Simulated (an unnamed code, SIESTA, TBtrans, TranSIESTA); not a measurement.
# Transport through two W(110) faces with their outer planes 3.9 Å apart, part 3 of 5

A study of how the conductance of two W(110) faces with their outer planes 3.9 Å apart changes with the level of theory. The current runs along the third cell vector; the first and last atoms are layers of the leads.

SIESTA 5.4.2, TranSIESTA 5.4.2, TBtrans 5.4.2 and the unnamed code; PBE, numerical atomic orbitals (DZP), PseudoDojo norm-conserving files converted to PSML; other levels are named step by step (the session's first sound run).

So far, transmission at the Fermi level: step 4 (T(E) at 0 V, case PBE, DZP) 0.151; step 5 (unnamed code, PBE, case plane waves) 0.152. Also open channels of the lead: step 4 0.895.

## Step 6: Self-consistent junction, 0 V, case basis SZP

This step: PBE, numerical atomic orbitals (SZP), PseudoDojo norm-conserving files converted to PSML; open system by non-equilibrium Green functions (TranSIESTA 5.4.2).

Changed here: basis SZP. A smaller basis is cheaper as a rule and a larger one more complete; the conductance shows what that is worth. The electrode was run again at this level first.

Input file DEV.fdf:

```
SystemLabel DEV
NumberOfAtoms 12
NumberOfSpecies 1
%block ChemicalSpeciesLabel
  1 74 W
%endblock ChemicalSpeciesLabel
LatticeConstant 1.0 Ang
%block LatticeVectors
  3.180000 0.000000 0.000000
  1.590000 2.248600 0.000000
  0.000000 0.000000 28.634595
%endblock LatticeVectors
AtomicCoordinatesFormat Ang
%block AtomicCoordinatesAndAtomicSpecies
  0.000000 0.000000 1.124300 1
  1.590000 0.000000 3.372899 1
  0.000000 0.000000 5.621499 1
  1.590000 0.000000 7.870098 1
  0.000000 0.000000 10.118698 1
  1.590000 0.000000 12.367298 1
  0.000000 0.000000 16.267298 1
  1.590000 0.000000 18.515897 1
  0.000000 0.000000 20.764497 1
  1.590000 0.000000 23.013096 1
  0.000000 0.000000 25.261696 1
  1.590000 0.000000 27.510295 1
%endblock AtomicCoordinatesAndAtomicSpecies
XC.Functional GGA
XC.Authors PBE
PAO.BasisSize SZP
PAO.EnergyShift 0.01 Ry
PAO.SplitNorm 0.15
Mesh.Cutoff 300 Ry
ElectronicTemperature 300 K
Spin non-polarized
MaxSCFIterations 200
SCF.MustConverge true
SCF.DM.Tolerance 0.002
SCF.H.Tolerance 0.03 eV
TS.SCF.DM.Tolerance 0.0001
TS.SCF.H.Tolerance 2.205e-04 Ry
SCF.Mixer.Method Pulay
SCF.Mixer.Weight 0.05
SCF.Mixer.History 10
WriteMullikenPop 1
%block kgrid.MonkhorstPack
  8 0 0 0.0
  0 10 0 0.0
  0 0 2 0.0
%endblock kgrid.MonkhorstPack
%block TS.Elecs
  Left
  Right
%endblock TS.Elecs
%block TS.Elec.Left
  HS ELEC.TSHS
  DM-init bulk
  chemical-potential Left
  semi-inf-direction -A3
  electrode-position 1
  bulk true
  Eta 0.0001 eV
  Out-of-core true
  tbt.Out-of-core false
%endblock TS.Elec.Left
%block TS.Elec.Right
  HS ELEC.TSHS
  DM-init bulk
  chemical-potential Right
  semi-inf-direction +A3
  electrode-position end -1
  bulk true
  Eta 0.0001 eV
  Out-of-core true
  tbt.Out-of-core false
%endblock TS.Elec.Right
%block TS.ChemPots
  Left
  Right
%endblock TS.ChemPots
%block TS.ChemPot.Left
  mu V/2
  contour.eq
    begin
      C-Left
      T-Left
    end
%endblock TS.ChemPot.Left
%block TS.Contour.C-Left
  part circle
  from -100.0 eV + V/2 to -10 kT + V/2
  points 40
  method g-legendre
%endblock TS.Contour.C-Left
%block TS.Contour.T-Left
  part tail
  from prev to inf
  points 10
  method g-fermi
%endblock TS.Contour.T-Left
%block TS.ChemPot.Right
  mu -V/2
  contour.eq
    begin
      C-Right
      T-Right
    end
%endblock TS.ChemPot.Right
%block TS.Contour.C-Right
  part circle
  from -100.0 eV - V/2 to -10 kT - V/2
  points 40
  method g-legendre
%endblock TS.Contour.C-Right
%block TS.Contour.T-Right
  part tail
  from prev to inf
  points 10
  method g-fermi
%endblock TS.Contour.T-Right
TS.Elecs.Neglect.Principal true
TS.Contours.Eq.Pole 2.5 eV
%block TS.Contours.nEq
  neq
%endblock TS.Contours.nEq
%block TS.Contour.nEq.neq
  part line
  from -|V|/2 - 5 kT to |V|/2 + 5 kT
  delta 0.02 eV
  method mid-rule
%endblock TS.Contour.nEq.neq
Diag.ParallelOverK true
SaveElectrostaticPotential true
DM.UseSaveDM true
SolutionMethod transiesta
TS.Voltage 0 eV
TS.SCF.dQ.Converge false
TS.Contours.nEq.Eta 0.005 eV
```

Launch:

```bash
$ OMP_NUM_THREADS=1 mpirun -n 4 siesta DEV.fdf > szp.scf0.out
```

What it wrote:

```text
[...]
initatomlists: Number of atoms, orbitals, and projectors:     12   156   384
siesta: k-grid: Number of k-points = 93
ts: Voltage                                         =    0.0000 Volts
Attempting to read DM, EDM from TSDE file... Failed...
Attempting to read DM from file... Failed...
InitMesh: MESH = 32 x 30 x 320 = 307200
[...]
iscf     Eharris(eV)        E_KS(eV)     FreeEng(eV)     dDmax    Ef(eV) dHmax(eV)
[...]
ts-scf:   12   -31879.510969   -31879.540051   -31879.540051  0.000440 -3.676729  0.023648
[...]
ts-scf:   14   -31879.540365   -31879.543887   -31879.543887  0.000071 -3.676729  0.004807
ts-q:    54.981    54.965     1.027    54.965     1.027  0.457E-03
ts-scf:   15   -31879.543384   -31879.543672   -31879.543672  0.000013 -3.676729  0.001265
[...]
SCF Convergence by DM+H criterion
max |DM_out - DM_in|         :     0.0000125468
max |H_out - H_in|      (eV) :     0.0012646446
     Q(TS) - Q(dev)          :     0.0004568330
SCF cycle converged after 15 iterations
Total charge                  [Q]  :    168.00046
Excess charge                [dQ]  :  4.56833E-04
siesta:         Total =  -24754.174084
siesta:         Fermi =      -3.676729
Job completed
```

The open region is not held to a fixed charge; it ends 4.6e-4 electron over neutrality, which is small.

## Step 7: Transmission at zero bias, case basis SZP

This step: PBE, numerical atomic orbitals (SZP), PseudoDojo norm-conserving files converted to PSML; open system by non-equilibrium Green functions (TBtrans 5.4.2).

Input file TBT.fdf:

```
TS.Voltage 0 eV
%block TBT.k
  16 0 0 0.0
  0 18 0 0.0
  0 0 1 0.0
%endblock TBT.k
%block TBT.Contour.line
  from -1.02 eV to 1.02 eV
  delta 0.04 eV
  method mid-rule
%endblock TBT.Contour.line
TBT.T.Bulk true
TBT.DOS.Gf true
TBT.T.Eig 0
TBT.Elecs.Eta 0.0001 eV
%include DEV.fdf
```

Launch:

```bash
$ OMP_NUM_THREADS=1 mpirun -n 4 tbtrans TBT.fdf > szp.tbt0.out
```

What it wrote:

```text
[set-up: chosen lines alone; mixer, timer, moment and ruler lines and repeats of a warning are left out throughout]
                           *  WELCOME TO TBtrans  *
reinit: Reading from file TBT.fdf
reinit: System Label: DEV
tbt: Number of transport k-points = 146
tbt: Electronic temperature (reference)             =  300.0000 K
tbt: No applied bias
tbt:           >> Electrodes <<
tbt: >> Left
tbt:   Chemical shift                               =    0.000000 eV
tbt:   Electronic temperature                       =  300.000000 K
[...]
tbt:   Chemical shift                               =    0.000000 eV
tbt:   Electronic temperature                       =  300.000000 K
tbt:   Electrode self-energy imaginary Eta          =  0.1000E-03 eV
ts:              >> TBtrans contour <<
 Left principal cell is perfect!
 Right principal cell is perfect!
Region (4): [A]-device
  [ 5 -- 8 ]
  [ 1 -- 4 ]
  [ 5 -- 7 ]
  [ 9 -- 12 ]
  [ 6 -- 8 ]
Region (3): [TRI] device region
tbt: Estimated file size of DEV.TBT.nc: 4.525 MB
[...]
Currents (ensure entire Fermi function window):
Left -> Right, V [V] / I [A]:  0.00000     V /  0.00000     A
Left -> Right, V [V] / P [W]:  0.00000     V /  0.00000     W
```

One spin. Transmission against energy, zero at the Fermi level:

| energy (eV) | transmission |
| --- | --- |
| -1.000 | 0.184 |
| -0.960 | 0.188 |
| -0.880 | 0.175 |
| -0.840 | 0.171 |
| -0.800 | 0.171 |
| -0.720 | 0.160 |
| -0.680 | 0.146 |
| -0.640 | 0.133 |
| -0.560 | 0.129 |
| -0.520 | 0.121 |
| -0.440 | 0.129 |
| -0.400 | 0.128 |
| -0.360 | 0.132 |
| -0.280 | 0.122 |
| -0.240 | 0.120 |
| -0.200 | 0.121 |
| -0.120 | 0.132 |
| -0.080 | 0.142 |
| -0.040 | 0.129 |
| 0.000 | 0.134 |
| 0.040 | 0.140 |
| 0.080 | 0.144 |
| 0.120 | 0.167 |
| 0.200 | 0.166 |
| 0.240 | 0.172 |
| 0.280 | 0.195 |
| 0.360 | 0.222 |
| 0.400 | 0.238 |
| 0.440 | 0.263 |
| 0.520 | 0.276 |
| 0.560 | 0.273 |
| 0.640 | 0.296 |
| 0.680 | 0.306 |
| 0.720 | 0.324 |
| 0.800 | 0.355 |
| 0.840 | 0.365 |
| 0.880 | 0.366 |
| 0.960 | 0.380 |
| 1.000 | 0.388 |

The conductance is 0.136 G0, 9.1 % under that of the case PBE, DZP. Per area that is a resistance of 0.00678 Ω µm², or 5.68 fΩ m² once the contact resistance of the lead's 0.8393 channels (thermal mean) is taken off.

## Step 8: The junction at zero bias, case basis DZ

This step: PBE, numerical atomic orbitals (DZ), PseudoDojo norm-conserving files converted to PSML; open system by non-equilibrium Green functions (TranSIESTA 5.4.2).

Changed here: basis DZ. A smaller basis is cheaper as a rule and a larger one more complete; the conductance shows what that is worth. The electrode was run again at this level first.

DEV.fdf: that of step 6 with these lines changed.

```diff
@@ -29,3 +29,3 @@
 XC.Authors PBE
-PAO.BasisSize SZP
+PAO.BasisSize DZ
 PAO.EnergyShift 0.01 Ry
```

Launch:

```bash
$ OMP_NUM_THREADS=1 mpirun -n 4 siesta DEV.fdf > dz.scf0.out
```

What it wrote:

```text
[...]
initatomlists: Number of atoms, orbitals, and projectors:     12   192   384
siesta: k-grid: Number of k-points = 93
ts: Voltage                                         =    0.0000 Volts
Attempting to read DM, EDM from TSDE file... Failed...
Attempting to read DM from file... Failed...
InitMesh: MESH = 32 x 30 x 320 = 307200
[...]
iscf     Eharris(eV)        E_KS(eV)     FreeEng(eV)     dDmax    Ef(eV) dHmax(eV)
[...]
ts-scf:   12   -31877.435150   -31877.442397   -31877.442397  0.000739 -3.642807  0.009570
[...]
ts-scf:   14   -31877.439261   -31877.437035   -31877.437035  0.000186 -3.642807  0.003369
ts-q:    55.831    55.756     0.204    55.756     0.204 -0.435E-02
ts-scf:   15   -31877.439502   -31877.438252   -31877.438252  0.000060 -3.642807  0.000293
[...]
SCF Convergence by DM+H criterion
max |DM_out - DM_in|         :     0.0000602394
max |H_out - H_in|      (eV) :     0.0002928485
     Q(TS) - Q(dev)          :    -0.0043489817
SCF cycle converged after 15 iterations
Total charge                  [Q]  :    167.99565
Excess charge                [dQ]  : -4.34898E-03
siesta:         Total =  -24750.683725
siesta:         Fermi =      -3.642807
Job completed
```

The open region is not held to a fixed charge; it ends 0.0043 electron under neutrality, which is small.

## Step 9: T(E) at 0 V, case basis DZ

This step: PBE, numerical atomic orbitals (DZ), PseudoDojo norm-conserving files converted to PSML; open system by non-equilibrium Green functions (TBtrans 5.4.2).

TBT.fdf is that of step 7.

Launch:

```bash
$ OMP_NUM_THREADS=1 mpirun -n 4 tbtrans TBT.fdf > dz.tbt0.out
```

What it wrote:

```text
[set-up: chosen lines alone; mixer, timer, moment and ruler lines and repeats of a warning are left out throughout]
                           *  WELCOME TO TBtrans  *
reinit: Reading from file TBT.fdf
reinit: System Label: DEV
tbt: Number of transport k-points = 146
tbt: Electronic temperature (reference)             =  300.0000 K
tbt: No applied bias
tbt:           >> Electrodes <<
tbt: >> Left
tbt:   Chemical shift                               =    0.000000 eV
tbt:   Electronic temperature                       =  300.000000 K
[...]
tbt:   Chemical shift                               =    0.000000 eV
tbt:   Electronic temperature                       =  300.000000 K
tbt:   Electrode self-energy imaginary Eta          =  0.1000E-03 eV
ts:              >> TBtrans contour <<
 Left principal cell is perfect!
 Right principal cell is perfect!
Region (4): [A]-device
  [ 5 -- 8 ]
  [ 1 -- 4 ]
  [ 5 -- 7 ]
  [ 9 -- 12 ]
  [ 6 -- 8 ]
Region (3): [TRI] device region
tbt: Estimated file size of DEV.TBT.nc: 5.548 MB
[...]
Currents (ensure entire Fermi function window):
Left -> Right, V [V] / I [A]:  0.00000     V /  0.00000     A
Left -> Right, V [V] / P [W]:  0.00000     V /  0.00000     W
```

One spin. Transmission against energy, zero at the Fermi level:

energy (eV), transmission and a bar from the least value:
```
   -1.000      0.223 #
   -0.960      0.222 #
   -0.880      0.232 ##
   -0.840      0.229 ##
   -0.800      0.229 ##
   -0.760      0.236 ###
   -0.720      0.231 ##
   -0.680      0.224 ##
   -0.640      0.210 
   -0.560      0.216 #
   -0.520      0.222 #
   -0.440      0.231 ##
   -0.400      0.238 ###
   -0.360      0.230 ##
   -0.280      0.229 ##
   -0.240      0.241 ####
   -0.200      0.245 ####
   -0.120      0.249 ####
   -0.080      0.258 #####
   -0.040      0.255 #####
    0.000      0.267 ######
    0.040      0.276 #######
    0.080      0.271 #######
    0.120      0.284 ########
    0.200      0.314 ############
    0.240      0.334 ##############
    0.280      0.353 ################
    0.360      0.383 ####################
    0.400      0.381 ###################
    0.440      0.390 ####################
    0.520      0.395 #####################
    0.560      0.399 #####################
    0.640      0.426 ########################
    0.680      0.435 #########################
    0.720      0.446 ###########################
    0.800      0.454 ############################
    0.840      0.457 ############################
    0.880      0.462 ############################
    0.960      0.457 ############################
    1.000      0.475 ##############################
```

The conductance is 0.266 G0, 1.8 times that of the case PBE, DZP. Per area that is a resistance of 0.00347 Ω µm², or 2.65 fΩ m² once the contact resistance of the lead's 1.128 channels (thermal mean) is taken off.

## Step 10: The junction at zero bias, case energy shift 0.02 Ry

This step: PBE, numerical atomic orbitals (DZP), PseudoDojo norm-conserving files converted to PSML; open system by non-equilibrium Green functions (TranSIESTA 5.4.2).

Changed here: energy shift 0.02 Ry. The energy shift sets how far the orbitals reach: a smaller one gives longer tails, which matter for tunnelling. The electrode was run again at this level first.

DEV.fdf: that of step 8 with these lines changed.

```diff
@@ -29,4 +29,4 @@
 XC.Authors PBE
-PAO.BasisSize DZ
-PAO.EnergyShift 0.01 Ry
+PAO.BasisSize DZP
+PAO.EnergyShift 0.02 Ry
 PAO.SplitNorm 0.15
```

Launch:

```bash
$ OMP_NUM_THREADS=1 mpirun -n 4 siesta DEV.fdf > short.scf0.out
```

What it wrote:

```text
[...]
initatomlists: Number of atoms, orbitals, and projectors:     12   228   384
siesta: k-grid: Number of k-points = 93
ts: Voltage                                         =    0.0000 Volts
Attempting to read DM, EDM from TSDE file... Failed...
Attempting to read DM from file... Failed...
InitMesh: MESH = 32 x 30 x 320 = 307200
[...]
iscf     Eharris(eV)        E_KS(eV)     FreeEng(eV)     dDmax    Ef(eV) dHmax(eV)
[...]
ts-scf:   12   -31852.552529   -31852.525880   -31852.525880  0.000685 -2.751199  0.021245
[...]
ts-scf:   14   -31852.527272   -31852.547132   -31852.547132  0.000215 -2.751199  0.000530
ts-q:    54.955    54.931     1.057    54.931     1.057  0.633E-03
ts-scf:   15   -31852.546597   -31852.546872   -31852.546872  0.000003 -2.751199  0.000103
[...]
SCF Convergence by DM+H criterion
max |DM_out - DM_in|         :     0.0000027267
max |H_out - H_in|      (eV) :     0.0001031398
     Q(TS) - Q(dev)          :     0.0006332210
SCF cycle converged after 15 iterations
Total charge                  [Q]  :    168.00063
Excess charge                [dQ]  :  6.33221E-04
siesta:         Total =  -24747.958938
siesta:         Fermi =      -2.751199
Job completed
```

The open region is not held to a fixed charge; it ends 6.3e-4 electron over neutrality, which is small.

## Step 11: T(E) at 0 V, case energy shift 0.02 Ry

This step: PBE, numerical atomic orbitals (DZP), PseudoDojo norm-conserving files converted to PSML; open system by non-equilibrium Green functions (TBtrans 5.4.2).

TBT.fdf is that of step 9.

Launch:

```bash
$ OMP_NUM_THREADS=1 mpirun -n 4 tbtrans TBT.fdf > short.tbt0.out
```

What it wrote:

```text
[set-up: chosen lines alone; mixer, timer, moment and ruler lines and repeats of a warning are left out throughout]
                           *  WELCOME TO TBtrans  *
reinit: Reading from file TBT.fdf
reinit: System Label: DEV
tbt: Number of transport k-points = 146
tbt: Electronic temperature (reference)             =  300.0000 K
tbt: No applied bias
tbt:           >> Electrodes <<
tbt: >> Left
tbt:   Chemical shift                               =    0.000000 eV
tbt:   Electronic temperature                       =  300.000000 K
[...]
tbt:   Chemical shift                               =    0.000000 eV
tbt:   Electronic temperature                       =  300.000000 K
tbt:   Electrode self-energy imaginary Eta          =  0.1000E-03 eV
ts:              >> TBtrans contour <<
 Left principal cell is perfect!
 Right principal cell is perfect!
Region (4): [A]-device
  [ 5 -- 8 ]
  [ 1 -- 4 ]
  [ 5 -- 6 ]
  [ 9 -- 12 ]
  [ 7 -- 8 ]
Region (3): [TRI] device region
tbt: Estimated file size of DEV.TBT.nc: 6.569 MB
[...]
Currents (ensure entire Fermi function window):
Left -> Right, V [V] / I [A]:  0.00000     V /  0.00000     A
Left -> Right, V [V] / P [W]:  0.00000     V /  0.00000     W
```

One spin. Transmission against energy, zero at the Fermi level:

energy (eV), transmission and a bar from the least value:
```
   -1.000      0.203 #########
   -0.920      0.189 ########
   -0.800      0.173 ######
   -0.720      0.159 #####
   -0.600      0.129 #
   -0.520      0.124 #
   -0.440      0.134 ##
   -0.320      0.126 #
   -0.240      0.115 
   -0.160      0.127 #
   -0.040      0.130 ##
    0.000      0.133 ##
    0.040      0.147 ###
    0.160      0.169 ######
    0.240      0.182 #######
    0.320      0.221 ###########
    0.440      0.274 #################
    0.520      0.281 ##################
    0.600      0.284 ##################
    0.720      0.336 ########################
    0.800      0.368 ###########################
    0.920      0.393 ##############################
    1.000      0.394 ##############################
```

The conductance is 0.138 G0, 7.7 % under that of the case PBE, DZP. Per area that is a resistance of 0.00668 Ω µm², or 5.60 fΩ m² once the contact resistance of the lead's 0.8536 channels (thermal mean) is taken off.

## Step 12: Self-consistent junction, 0 V, case periodic cell

This step: PBE, numerical atomic orbitals (DZP), PseudoDojo norm-conserving files converted to PSML; periodic run of the junction (SIESTA 5.4.2).

Changed here: periodic cell. A periodic run needs no contour and no self-energies in its cycle; at zero bias it agrees with the open one where the leads screen well.

DEV.fdf: that of step 10 with these lines changed.

```diff
@@ -30,3 +30,3 @@
 PAO.BasisSize DZP
-PAO.EnergyShift 0.02 Ry
+PAO.EnergyShift 0.01 Ry
 PAO.SplitNorm 0.15
@@ -37,6 +37,4 @@
 SCF.MustConverge true
-SCF.DM.Tolerance 0.002
-SCF.H.Tolerance 0.03 eV
-TS.SCF.DM.Tolerance 0.0001
-TS.SCF.H.Tolerance 2.205e-04 Ry
+SCF.DM.Tolerance 0.0001
+SCF.H.Tolerance 0.001 eV
 SCF.Mixer.Method Pulay
@@ -134,5 +132,3 @@
 DM.UseSaveDM true
-SolutionMethod transiesta
-TS.Voltage 0 eV
-TS.SCF.dQ.Converge false
-TS.Contours.nEq.Eta 0.005 eV
+SolutionMethod diagon
+TS.HS.Save true
```

Launch:

```bash
$ OMP_NUM_THREADS=1 mpirun -n 4 siesta DEV.fdf > periodic.scf0.out
```

What it wrote:

```text
[...]
initatomlists: Number of atoms, orbitals, and projectors:     12   228   384
siesta: k-grid: Number of k-points = 93
Attempting to read DM from file... Failed...
InitMesh: MESH = 32 x 30 x 320 = 307200
[...]
iscf     Eharris(eV)        E_KS(eV)     FreeEng(eV)     dDmax    Ef(eV) dHmax(eV)
[...]
scf:   22   -24755.864002   -24755.864001   -24755.878953  0.000068 -2.958900  0.002386
   scf:   23   -24755.864002   -24755.864002   -24755.878953  0.000083 -2.959106  0.001743
   scf:   24   -24755.864008   -24755.864005   -24755.878953  0.000110 -2.959456  0.000852
   scf:   25   -24755.864005   -24755.864005   -24755.878953  0.000009 -2.959479  0.000212
[...]
SCF Convergence by DM+H criterion
max |DM_out - DM_in|         :     0.0000087015
max |H_out - H_in|      (eV) :     0.0002117924
SCF cycle converged after 25 iterations
siesta:         Total =  -24755.864005
siesta:         Fermi =      -2.959479
Job completed
```

Counted from each run's Fermi level, the end layer's on-site energies lie 0.013 eV from those of the bulk electrode, a small step on average.

[end of part 3 of 5]

[Logs are printed without paths, hosts, clocks, repeated set-up lines and the standing remarks that a program may print on its own settings, such as how far it seeks lower states.]

[Hosts, paths, dates, database ids (printed as entryN), source tags and the programs' standing remarks are cut or masked in the printed files.]

[The hand estimate by Mott's formula is printed only where it lies within 25 % of the full integral.]
